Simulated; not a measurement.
# Simulated STM of Al(322), part 2 of 4

Aim: Tersoff-Hamann images and vacuum spectra of Al(322).

Plane-wave DFT, PBE-D3(BJ), built-in PAW (the session's first sound run).

So far, work function, upper face (eV): step 2 (relaxation) 4.08.

### Step 3. Images and spectra

This step: plane-wave DFT, PBE-D3(BJ), built-in PAW; Tersoff-Hamann images.

In the Tersoff-Hamann model the current follows the density of the states between the Fermi level and the bias, at the tip's place. That density is a faint tail, so the mesh is dense, empty bands are added and converged tightly, and narrow windows give the spectrum.

The input, input.yaml:

```yaml
crystal:
  lattice:
    - [2.86378246, 0.0, 0.0]
    - [0.0, 11.80767759, 0.0]
    - [0.0, 0.0, 25.8404235326]
  atoms:
    - { symbol: Al, position: [0.5, 0.38235294, 0.3289419769] }
    - { symbol: Al, position: [0.0, 0.17647059, 0.3479484239] }
    - { symbol: Al, position: [0.5, 0.97058824, 0.3669548709] }
    - { symbol: Al, position: [0.0, 0.76470588, 0.3859613179] }
    - { symbol: Al, position: [0.5, 0.55882353, 0.4049677649] }
    - { symbol: Al, position: [0.0, 0.35294118, 0.4239742119] }
    - { symbol: Al, position: [0.5, 0.1475054772, 0.4419796765] }
    - { symbol: Al, position: [0.0, 0.9401582183, 0.4604789385] }
    - { symbol: Al, position: [0.5, 0.732720674, 0.4793084647] }
    - { symbol: Al, position: [0.0, 0.5251760231, 0.4998683067] }
    - { symbol: Al, position: [0.5, 0.321186409, 0.5168047631] }
    - { symbol: Al, position: [0.0, 0.1158711153, 0.5342253334] }
    - { symbol: Al, position: [0.5, 0.9088339762, 0.5517873711] }
    - { symbol: Al, position: [0.0, 0.7013924484, 0.5703579399] }
    - { symbol: Al, position: [0.5, 0.4913640694, 0.5964306892] }
    - { symbol: Al, position: [0.0, 0.2872159943, 0.6111715878] }
    - { symbol: Al, position: [0.5, 0.0835486029, 0.6283710714] }
    - { symbol: Al, position: [0.0, 0.8791241225, 0.6443412237] }
    - { symbol: Al, position: [0.5, 0.6762654159, 0.6628334996] }
kpoints:
  mp_grid: { grid: [20, 6, 1] }
hamiltonian:
  xc: pbe
  dispersion: d3bj
scf:
  occupations: { method: fermi_dirac, width: 0.05 }
  convergence: { dr2_threshold: 1.0e-09 }
  n_extra_bands: 36
efield:
  axis: 3
  dipole_correction: true
  ramp_position: 0.97
  ramp_width: 0.06
output:
  band_densities:
    - { e_range: [-0.1, 0] }
    - { e_range: [-0.5, 0] }
    - { e_range: [-1.0, 0] }
    - { e_range: [0, 0.1] }
    - { e_range: [0, 0.5] }
    - { e_range: [0, 1.0] }
    - { e_range: [-2.0, -1.8] }
    - { e_range: [-1.8, -1.6] }
    - { e_range: [-1.6, -1.4] }
    - { e_range: [-1.4, -1.2] }
    - { e_range: [-1.2, -1.0] }
    - { e_range: [-1.0, -0.8] }
    - { e_range: [-0.8, -0.6] }
    - { e_range: [-0.6, -0.4] }
    - { e_range: [-0.4, -0.2] }
    - { e_range: [-0.2, 0.0] }
    - { e_range: [0.0, 0.2] }
    - { e_range: [0.2, 0.4] }
    - { e_range: [0.4, 0.6] }
    - { e_range: [0.6, 0.8] }
    - { e_range: [0.8, 1.0] }
    - { e_range: [1.0, 1.2] }
    - { e_range: [1.2, 1.4] }
    - { e_range: [1.4, 1.6] }
    - { e_range: [1.6, 1.8] }
    - { e_range: [1.8, 2.0] }
  band_residual_tolerance: 0.0001
  dos: { projected: true, e_range: [-5, 4] }
  write_potential: true
  write_density: true
  volumetric_format: npy
```

Command:

```sh
dft run input.yaml --threads 2 --pin off --max-ram 3072MiB --backend cpu --events-out ev --progress --plain --runs-dir out
```

Numbers of over 12 decimals in the logs are rounded to 6 here.

Output:

```text
[...]
Crystal: 19 atoms, lattice volume = 873.784 Å³
Basis set: ecut = 420 eV, 17077 PW (Γ)
Bands: 65, of which v1, the nominal top of the filled ones, is band 29 counted from 1 (28 counted from 0)
Symmetry: 2 space group operations
[...]
k-points: 44 of 120 (time reversal used)
[...]
SCF iter   1: F=—  HF=-10213.472635 eV  |F-HF|=—  |Δ(HF+E_count)|=         —  Δρ=1.24e-3  dr2=1.00e-1  ethr=1.77e-3  p=-0.002 e·Å  D=-4.09e-4 V/Å  ΔV_dip=0.01 eV  dr2_dipole=1.62e-4  V_vac-E_F(+/−)=4.00/3.99 eV  ⟨swp⟩=8.2  Hψ=15663  notcnv=0  defer=773
[...]
SCF iter   8: F=-10213.465545 eV  HF=-10213.465545 eV  |F-HF|=1.98e-10  |Δ(HF+E_count)|=   2.74e-9  Δρ=1.06e-7  dr2=2.66e-10  ethr=1.75e-12  p=0.002 e·Å  D=3.83e-4 V/Å  ΔV_dip=-0.01 eV  dr2_dipole=1.10e-12  V_vac-E_F(+/−)=4.06/4.07 eV  ⟨swp⟩=42.8  Hψ=28870  notcnv=0
SCF 1 converged in 8 iterations: F = -10213.465545 eV  dr2 = 2.66e-10
[...]
WARN: The output density's exchange-correlation potential varies sharply where the density is thin. Do not read a vacuum level from v_tot or v_xc, or from such a field of the output density. On a cell that repeats whose density bears no net charge and no dipole along the vacuum's axis use v_es (v_loc + v_h of the components); under efield.dipole_correction with no amplitude use v_es + v_field, which holds any externa [...]
SCF converged after 8 iterations
Free energy (F): -10213.465545 eV
[...]
Internal energy: -10213.401096 eV  (E = F + TS)
E sigma→0 (E₀):  -10213.433320 eV
Entropy (-TS):   -0.064449 eV (-3.392 meV/atom)
Fermi energy:    0.291865 eV
Dipole field:    D = 0.000382 V/Å  (p = 0.001844 e·Å, saw-weighted, corrected)
Work function:   Φ+ = 4.0627 eV   Φ− = 4.0725 eV
[...]
--- Band table (eV; the first three rows and the last of 44) ---
  k-point 0: bands = [... 25 lower, -0.4728, -0.2655, -0.0813, 0.1855, 0.4514, 1.2706, 1.4064, 1.5921, ... 32 higher]
  k-point 1: bands = [... 25 lower, -0.3278, -0.1275, 0.0881, 0.4381, 0.6002, 0.8790, 1.2857, 1.8843, ... 32 higher]
  k-point 2: bands = [... 25 lower, -0.2207, 0.0381, 0.3244, 0.7153, 0.7928, 1.1050, 1.4362, 1.9596, ... 32 higher]
  k-point 43: bands = [... 25 lower, -0.6053, -0.2248, -0.2073, 0.0028, 0.0066, 0.3443, 0.3869, 0.4414, ... 32 higher]
--- Band densities, each state counted as filled ---
  window                                       electrons  max residual (eV)  cut levels
  e_range: [-0.1, 0]                            0.933333             7.2e-6           0
  e_range: [-0.5, 0]                            4.433333             7.2e-6           0
  e_range: [-1, 0]                              7.950000             7.2e-6           0
  e_range: [0, 0.1]                             0.700000             2.6e-5           0
  e_range: [0, 0.5]                             4.300000             4.9e-5           0
  e_range: [0, 1]                               9.233333             4.9e-5           0
  e_range: [-2, -1.8]                           1.500000             4.0e-6           0
  e_range: [-1.8, -1.6]                         1.300000             4.8e-6           0
  e_range: [-1.6, -1.4]                         1.416667             4.4e-6           0
  e_range: [-1.4, -1.2]                         1.666667             4.1e-6           0
  e_range: [-1.2, -1]                           1.833333             4.0e-6           0
  e_range: [-1, -0.8]                           1.500000             4.5e-6           0
  e_range: [-0.8, -0.6]                         1.116667             4.7e-6           0
  e_range: [-0.6, -0.4]                         1.866667             4.8e-6           0
  e_range: [-0.4, -0.2]                         1.950000             4.5e-6           0
  e_range: [-0.2, 0]                            1.516667             7.2e-6           0
  e_range: [0, 0.2]                             1.566667             4.8e-5           0
  e_range: [0.2, 0.4]                           1.816667             4.9e-5           0
  e_range: [0.4, 0.6]                           1.933333             4.4e-5           0
  e_range: [0.6, 0.8]                           1.650000             3.2e-5           0
  e_range: [0.8, 1]                             2.266667             3.5e-5           0
  e_range: [1, 1.2]                             1.850000             3.1e-5           0
  e_range: [1.2, 1.4]                           1.850000             3.3e-5           0
  e_range: [1.4, 1.6]                           1.316667             2.6e-5           0
  e_range: [1.6, 1.8]                           1.950000             3.1e-5           0
  e_range: [1.8, 2]                             1.816667             3.5e-5           0
```

The job ended after 4.5 min (2 threads of Arm Neoverse V1, shared host; peak memory 2.9 GiB).

This step gave:

* energy at zero smearing: -10213.4333 eV
* work function, upper face: 4.063 eV
* dipole along the normal: 0.001844 e·Å
* decay constant at -0.1 V: 1.070 Å⁻¹
* decay constant at -0.5 V: 1.109 Å⁻¹
* decay constant at -1 V: 1.146 Å⁻¹
* decay constant at +0.1 V: 1.111 Å⁻¹
* decay constant at +0.5 V: 1.055 Å⁻¹
* decay constant at +1 V: 1.023 Å⁻¹

Tip height over the top atom over a1 and a2. Constant current at the density 1.200e-05 e/Å^3, sample bias +0.1 V.

Ten even steps from '0' (2.04 Å) to '9' (3.42 Å):
```
77777777777777777777
77777777777777777777
77777777777777777777
77777777777777777777
77777778888888777777
77788888888888888877
88888899999999988888
88899999999999999988
99999999999999999999
88899999999999999988
88888888999998888888
77777777778777777777
55555566666666655555
33333334444444333333
11111111111111111111
00000000000000000000
00000000000000000000
00000000000000000000
11111111111111111111
22222222222222222222
33333333333333333333
33444444444444444443
44444455555555544444
55555555555555555555
55566666666666666655
66666666666666666666
77777777777777777777
```
Columns: a1 from 0 to 0.95; rows upwards: a2 from 0 to 0.975.

Tip height over the top atom over a1 and a2. Constant current at the density 1.459e-05 e/Å^3, sample bias +1 V.

Values in Å, 12 rows by 16 columns, each cell a mean:
```
4.52 4.52 4.52 4.52 4.52 4.52 4.52 4.52 4.52 4.52 4.52 4.52 4.52 4.52 4.52 4.52
4.68 4.68 4.68 4.68 4.68 4.68 4.68 4.68 4.68 4.68 4.68 4.68 4.68 4.68 4.68 4.68
4.82 4.82 4.82 4.83 4.83 4.83 4.83 4.83 4.83 4.83 4.83 4.83 4.83 4.82 4.82 4.82
4.88 4.88 4.88 4.89 4.89 4.89 4.89 4.89 4.89 4.89 4.89 4.89 4.89 4.89 4.88 4.88
4.77 4.77 4.77 4.78 4.78 4.78 4.79 4.79 4.79 4.79 4.79 4.78 4.78 4.78 4.77 4.77
4.46 4.46 4.46 4.47 4.47 4.47 4.48 4.48 4.48 4.48 4.48 4.47 4.47 4.47 4.46 4.46
4.00 4.00 4.00 4.00 4.01 4.01 4.01 4.01 4.02 4.01 4.01 4.01 4.01 4.00 4.00 4.00
3.71 3.71 3.71 3.71 3.71 3.71 3.71 3.71 3.71 3.71 3.71 3.71 3.71 3.71 3.71 3.71
3.73 3.73 3.73 3.73 3.73 3.73 3.73 3.73 3.73 3.73 3.73 3.73 3.73 3.73 3.73 3.73
3.91 3.91 3.91 3.91 3.91 3.91 3.91 3.92 3.92 3.92 3.91 3.91 3.91 3.91 3.91 3.91
4.14 4.14 4.15 4.15 4.15 4.15 4.15 4.15 4.15 4.15 4.15 4.15 4.15 4.15 4.14 4.14
4.36 4.36 4.36 4.36 4.36 4.36 4.36 4.36 4.36 4.36 4.36 4.36 4.36 4.36 4.36 4.36
```
Columns: a1 from 0 to 0.95; rows upwards: a2 from 0 to 0.975.

Tip height over the top atom over a1 and a2. Constant current at the density 2.535e-05 e/Å^3, sample bias -0.1 V.

Values in Å, 12 rows by 16 columns, each cell a mean:
```
3.09 3.09 3.08 3.08 3.08 3.07 3.07 3.07 3.06 3.07 3.07 3.07 3.08 3.08 3.08 3.09
3.14 3.14 3.14 3.14 3.13 3.13 3.13 3.13 3.13 3.13 3.13 3.13 3.14 3.14 3.14 3.14
3.24 3.24 3.24 3.25 3.26 3.26 3.27 3.27 3.27 3.27 3.27 3.26 3.25 3.25 3.24 3.24
3.32 3.32 3.33 3.34 3.35 3.36 3.37 3.37 3.37 3.37 3.37 3.36 3.34 3.33 3.32 3.32
3.13 3.13 3.14 3.15 3.17 3.18 3.20 3.20 3.21 3.20 3.19 3.18 3.17 3.15 3.14 3.13
2.50 2.51 2.53 2.56 2.59 2.61 2.63 2.65 2.65 2.64 2.63 2.61 2.58 2.55 2.53 2.51
2.07 2.07 2.08 2.10 2.12 2.14 2.15 2.16 2.17 2.16 2.15 2.14 2.12 2.10 2.08 2.07
2.36 2.36 2.36 2.36 2.36 2.36 2.36 2.36 2.36 2.36 2.36 2.36 2.36 2.36 2.36 2.36
2.65 2.65 2.65 2.65 2.65 2.65 2.65 2.65 2.65 2.65 2.65 2.65 2.65 2.65 2.65 2.65
2.83 2.83 2.83 2.83 2.84 2.84 2.84 2.84 2.84 2.84 2.84 2.84 2.84 2.83 2.83 2.83
2.95 2.95 2.95 2.95 2.95 2.95 2.95 2.95 2.95 2.95 2.95 2.95 2.95 2.95 2.95 2.95
3.02 3.02 3.02 3.02 3.02 3.02 3.02 3.02 3.02 3.02 3.02 3.02 3.02 3.02 3.02 3.02
```
Columns: a1 from 0 to 0.95; rows upwards: a2 from 0 to 0.975.

Tip height over the top atom over a1 and a2. Constant current at the density 3.253e-06 e/Å^3, sample bias -0.5 V.

Ten even steps from '0' (3.87 Å) to '9' (4.82 Å):
```
66666666666666666666
77777777777777777777
77777777777777777777
77777777777777777777
88888888888888888888
99999999999999999999
99999999999999999999
99999999999999999999
99999999999999999999
99999999999999999999
88888888888888888888
77777777777777777777
55555555555555555555
33333333333333333333
11111111111111111111
00000000000000000000
00000000000000000000
00000000000000000000
11111111111111111111
22222222222222222222
33333333333333333333
44444444444444444444
44444444444444444444
55555555555555555555
55555555555555555555
66666666666666666666
66666666666666666666
```
Columns: a1 from 0 to 0.95; rows upwards: a2 from 0 to 0.975.

Density over a1 and a2. Constant height 4.5 Å over the top atom, sample bias +1 V.

Values in units of 1e-5 e/Å³, 12 rows by 16 columns, each cell a mean:
```
1.5 1.5 1.5 1.5 1.5 1.5 1.5 1.5 1.5 1.5 1.5 1.5 1.5 1.5 1.5 1.5
2.1 2.1 2.1 2.1 2.1 2.1 2.1 2.1 2.1 2.1 2.1 2.1 2.1 2.1 2.1 2.1
2.9 2.9 2.9 2.9 2.9 2.9 2.9 2.9 2.9 2.9 2.9 2.9 2.9 2.9 2.9 2.9
3.3 3.3 3.3 3.3 3.4 3.4 3.4 3.4 3.4 3.4 3.4 3.4 3.3 3.3 3.3 3.3
2.6 2.6 2.6 2.6 2.7 2.7 2.7 2.7 2.7 2.7 2.7 2.7 2.7 2.6 2.6 2.6
1.4 1.4 1.4 1.4 1.4 1.4 1.5 1.5 1.5 1.5 1.5 1.4 1.4 1.4 1.4 1.4
0.6 0.6 0.6 0.6 0.6 0.6 0.6 0.6 0.6 0.6 0.6 0.6 0.6 0.6 0.6 0.6
0.3 0.3 0.3 0.3 0.3 0.3 0.3 0.3 0.3 0.3 0.3 0.3 0.3 0.3 0.3 0.3
0.3 0.3 0.3 0.3 0.3 0.3 0.3 0.3 0.3 0.3 0.3 0.3 0.3 0.3 0.3 0.3
0.4 0.4 0.4 0.4 0.4 0.4 0.4 0.4 0.4 0.4 0.4 0.4 0.4 0.4 0.4 0.4
0.7 0.7 0.7 0.7 0.7 0.7 0.7 0.7 0.7 0.7 0.7 0.7 0.7 0.7 0.7 0.7
1.1 1.1 1.1 1.1 1.1 1.1 1.1 1.1 1.1 1.1 1.1 1.1 1.1 1.1 1.1 1.1
```
Columns: a1 from 0 to 0.95; rows upwards: a2 from 0 to 0.975.

Local density of states 4 A over the top atom against energy, zero at the Fermi level; values in e/(Å³ eV):

```csv
energy (eV),mean over the cell,over Al (atom 19)
-1.90,6.4e-6,2.3e-5
-1.70,4.9e-6,1.6e-5
-1.50,4.6e-6,1.5e-5
-1.30,8.2e-6,2.8e-5
-1.10,8.8e-6,2.9e-5
-0.90,8.0e-6,2.7e-5
-0.70,9.6e-6,3.3e-5
-0.50,7.6e-6,2.6e-5
-0.30,2.3e-5,6.0e-5
-0.10,2.2e-5,4.1e-5
-0.05,3.1e-5,5.9e-5
0.05,1.3e-5,2.9e-5
0.10,3.4e-5,7.4e-5
0.30,2.3e-5,5.6e-5
0.50,5.4e-5,1.2e-4
0.70,4.1e-5,1.1e-4
0.90,5.3e-5,1.5e-4
1.10,6.8e-5,1.8e-4
1.30,4.4e-5,1.2e-4
1.50,3.3e-5,9.3e-5
1.70,6.2e-5,1.8e-4
1.90,5.0e-5,1.2e-4
```

States from 0 to 1 eV. Planar mean of the window's density against height over the top atom:

```
height over the top atom (Å)  planar mean of the window's density (e/Å³)
                        1.50                                     0.00538
                        1.75                                     0.00346
                        2.00                                     0.00218
                        2.25                                     0.00135
                        2.50                                      8.3e-4
                        2.75                                      5.1e-4
                        3.00                                      3.1e-4
                        3.25                                      1.9e-4
                        3.50                                      1.1e-4
                        3.75                                      6.8e-5
                        4.00                                      4.1e-5
                        4.25                                      2.4e-5
                        4.50                                      1.5e-5
                        4.75                                      8.7e-6
                        5.00                                      5.2e-6
                        5.25                                      3.1e-6
                        5.50                                      1.8e-6
                        5.75                                      1.1e-6
                        6.00                                      6.5e-7
                        6.25                                      3.9e-7
                        6.50                                      2.3e-7
                        6.75                                      1.4e-7
                        7.00                                      8.4e-8
```

Projected DOS per atom over height of the atomic layer and energy from the Fermi level. Layers: Al Al Al Al Al Al Al Al Al Al2 Al Al Al Al2 Al2 Al from below.

Ten even steps from '0' (0.281 states/eV) to '9' (0.642 states/eV), each cell a mean:
```
8855555555455567
8555353433434458
9768566545566668
7766434433443567
9765334333333478
5554332223222355
7455422222222457
9657434443433559
8667443344334667
6453312311321345
8666433223223557
5122110111101115
9554433322333459
5113301010010314
7333321112112337
4424312322222334
3343311112110333
3332422222221333
0111101101110110
1000100000000101
0111101211220110
0100100000000100
```
Columns: height of the atomic layer (Å) from 8.5 to 17.1 (not evenly spaced); rows upwards: energy from the Fermi level (eV) from -4.97 to 3.92.

Band density in the cb plane at fractional x = 0.500, with atoms of Al within 0.2 Å of it.

Values in units of 1e-3 Å⁻³, 13 rows by 16 columns, each cell a mean:
```
0.1 0.9 3.5 1.4 2.7 2.6 2.9 2.2 1.9 3.3 2.4 1.6 0.6 0.1 0.0 0.0
0.1 0.6 2.4 3.2 3.3 2.5 3.3 3.0 1.8 3.1 3.2 2.3 0.7 0.1 0.0 0.0
0.1 0.3 1.4 2.8 2.7 1.8 2.5 3.3 2.6 1.4 2.7 2.8 1.1 0.2 0.0 0.0
0.0 0.2 1.1 3.0 2.8 2.0 1.0 2.6 2.7 1.7 2.2 2.8 2.4 0.3 0.0 0.0
0.0 0.1 0.8 3.1 3.5 2.4 2.7 2.3 2.2 1.5 1.8 2.2 2.4 0.3 0.0 0.0
0.0 0.2 1.1 3.8 1.3 2.2 3.0 2.7 2.0 1.7 3.2 2.1 0.8 0.1 0.0 0.0
0.2 1.0 2.3 3.5 1.8 2.3 2.9 3.1 2.4 1.1 3.5 1.0 0.2 0.0 0.0 0.0
0.5 2.8 1.8 2.1 1.6 2.4 2.5 3.3 2.8 3.4 3.3 0.9 0.2 0.0 0.0 0.0
0.6 3.0 2.4 2.5 1.7 2.9 2.3 1.2 2.3 3.0 2.9 1.2 0.3 0.0 0.0 0.0
0.4 1.6 2.8 2.4 1.3 2.8 3.0 2.6 1.7 2.8 2.8 1.6 0.4 0.1 0.0 0.0
0.3 1.2 2.4 3.1 3.0 1.9 3.2 3.7 2.3 3.4 3.3 2.2 0.5 0.1 0.0 0.0
0.2 0.9 1.7 2.8 3.5 2.0 2.5 3.4 2.6 2.7 1.7 3.1 0.7 0.1 0.0 0.0
0.2 0.8 2.4 2.3 2.8 2.5 1.7 1.9 2.2 2.5 1.9 2.2 0.6 0.1 0.0 0.0
```
Columns run along c (16.0 Å, from fractional 0.24 to 0.86 of the cell), rows up along b (11.8 Å). Atoms in or near the plane, at fractional coordinates: Al at (0.33, 0.38), Al at (0.37, 0.97), Al at (0.40, 0.56), Al at (0.44, 0.15), Al at (0.48, 0.73), Al at (0.52, 0.32), Al at (0.55, 0.91), Al at (0.60, 0.49), Al at (0.63, 0.08), Al at (0.66, 0.68).

Band density in the cb plane at fractional x = 0.500, with atoms of Al within 0.2 Å of it.

Values in units of 1e-2 Å⁻³, 13 rows by 16 columns, each cell a mean:
```
0.0 0.3 1.5 0.7 1.2 1.1 1.2 1.2 1.0 1.4 1.2 0.8 0.2 0.0 0.0 0.0
0.0 0.2 1.0 1.5 1.2 1.1 1.4 1.3 0.8 1.4 1.5 1.2 0.3 0.0 0.0 0.0
0.0 0.1 0.5 1.2 1.1 1.2 1.3 1.4 1.1 0.9 1.5 1.3 0.4 0.1 0.0 0.0
0.0 0.1 0.4 1.1 1.2 1.4 0.5 1.3 1.1 1.2 1.4 1.2 1.0 0.1 0.0 0.0
0.0 0.0 0.3 1.0 1.5 1.5 1.4 1.1 0.9 1.1 1.2 1.3 1.2 0.2 0.0 0.0
0.0 0.1 0.4 1.4 0.6 1.2 1.3 1.1 0.9 1.1 1.7 1.3 0.5 0.1 0.0 0.0
0.1 0.6 1.3 1.6 1.1 1.0 1.2 1.3 1.2 0.6 1.5 0.5 0.1 0.0 0.0 0.0
0.2 1.5 1.1 1.3 1.1 1.0 1.1 1.5 1.5 1.4 1.1 0.3 0.1 0.0 0.0 0.0
0.2 1.3 1.1 1.5 1.2 1.2 1.2 0.6 1.4 1.3 1.1 0.4 0.1 0.0 0.0 0.0
0.1 0.6 1.5 1.4 0.9 1.3 1.4 1.3 1.2 1.2 1.2 0.5 0.1 0.0 0.0 0.0
0.1 0.5 1.3 1.5 1.4 0.8 1.3 1.5 1.0 1.2 1.4 0.8 0.2 0.0 0.0 0.0
0.1 0.3 0.9 1.2 1.5 1.0 1.2 1.3 1.1 1.1 0.9 1.3 0.2 0.0 0.0 0.0
0.0 0.3 1.2 1.1 1.3 1.3 0.9 0.9 1.2 1.2 1.1 1.1 0.2 0.0 0.0 0.0
```
Columns run along c (16.0 Å, from fractional 0.24 to 0.86 of the cell), rows up along b (11.8 Å). Atoms in or near the plane, at fractional coordinates: Al at (0.33, 0.38), Al at (0.37, 0.97), Al at (0.40, 0.56), Al at (0.44, 0.15), Al at (0.48, 0.73), Al at (0.52, 0.32), Al at (0.55, 0.91), Al at (0.60, 0.49), Al at (0.63, 0.08), Al at (0.66, 0.68).

Band density in the cb plane at fractional x = 0.500, with atoms of Al within 0.2 Å of it.

Values in units of 1e-2 Å⁻³, 13 rows by 16 columns, each cell a mean:
```
0.0 0.4 2.5 1.4 2.3 2.0 1.9 2.3 1.9 2.6 1.9 1.3 0.3 0.0 0.0 0.0
0.0 0.3 1.6 2.8 1.9 1.6 2.3 2.4 1.4 2.4 2.3 2.1 0.5 0.1 0.0 0.0
0.0 0.1 0.9 2.4 2.1 2.1 2.2 2.6 2.0 1.5 2.4 2.5 0.8 0.1 0.0 0.0
0.0 0.1 0.6 2.0 2.2 2.6 1.0 2.4 2.0 2.2 2.5 2.3 1.8 0.2 0.0 0.0
0.0 0.1 0.4 1.7 2.5 3.1 2.7 2.0 1.7 2.1 2.2 2.4 2.4 0.3 0.0 0.0
0.1 0.2 0.8 2.3 1.1 2.5 2.6 2.0 1.8 2.1 3.0 2.5 1.0 0.1 0.0 0.0
0.2 1.3 2.5 2.8 2.1 2.0 2.2 2.5 2.5 1.0 2.4 0.8 0.2 0.0 0.0 0.0
0.4 2.9 2.1 2.3 2.1 1.7 2.0 2.9 3.0 2.4 1.8 0.4 0.1 0.0 0.0 0.0
0.4 2.3 2.0 2.6 2.1 2.1 2.3 1.2 2.7 2.2 1.9 0.6 0.1 0.0 0.0 0.0
0.2 1.1 2.7 2.2 1.6 2.3 2.5 2.1 2.2 2.3 2.3 0.9 0.1 0.0 0.0 0.0
0.1 0.8 2.4 2.2 2.4 1.5 2.4 2.4 1.6 2.1 2.8 1.4 0.2 0.0 0.0 0.0
0.1 0.5 1.5 2.0 2.7 1.7 2.3 2.0 2.1 2.2 1.7 2.2 0.3 0.0 0.0 0.0
0.1 0.4 1.9 2.1 2.6 2.5 1.5 1.6 2.4 2.5 2.1 1.8 0.3 0.0 0.0 0.0
```
Columns run along c (16.0 Å, from fractional 0.24 to 0.86 of the cell), rows up along b (11.8 Å). Atoms in or near the plane, at fractional coordinates: Al at (0.33, 0.38), Al at (0.37, 0.97), Al at (0.40, 0.56), Al at (0.44, 0.15), Al at (0.48, 0.73), Al at (0.52, 0.32), Al at (0.55, 0.91), Al at (0.60, 0.49), Al at (0.63, 0.08), Al at (0.66, 0.68).

By hand: a state at energy E under a flat barrier decays with κ = 0.512 √(barrier in eV) Å⁻¹. For the window at +0.1 V the mean barrier is 4.06 − (+0.05) = 4.01 eV, so κ = 1.03 Å⁻¹ for states at the zone centre; the fit gives 1.11 Å⁻¹. It is larger, as for states with momentum along the surface, which decay faster.

Over the biases and setpoints the corrugation runs from 0.95 to 1.4 Å.

(Part 2 of 4 ends here.)

[Logs are printed without paths, hosts, clocks, repeated set-up lines and the standing remarks that a program may print on its own settings, such as how far it seeks lower states.]

[Hosts, paths, dates, database ids (printed as entryN), source tags and the programs' standing remarks are cut or masked in the printed files.]
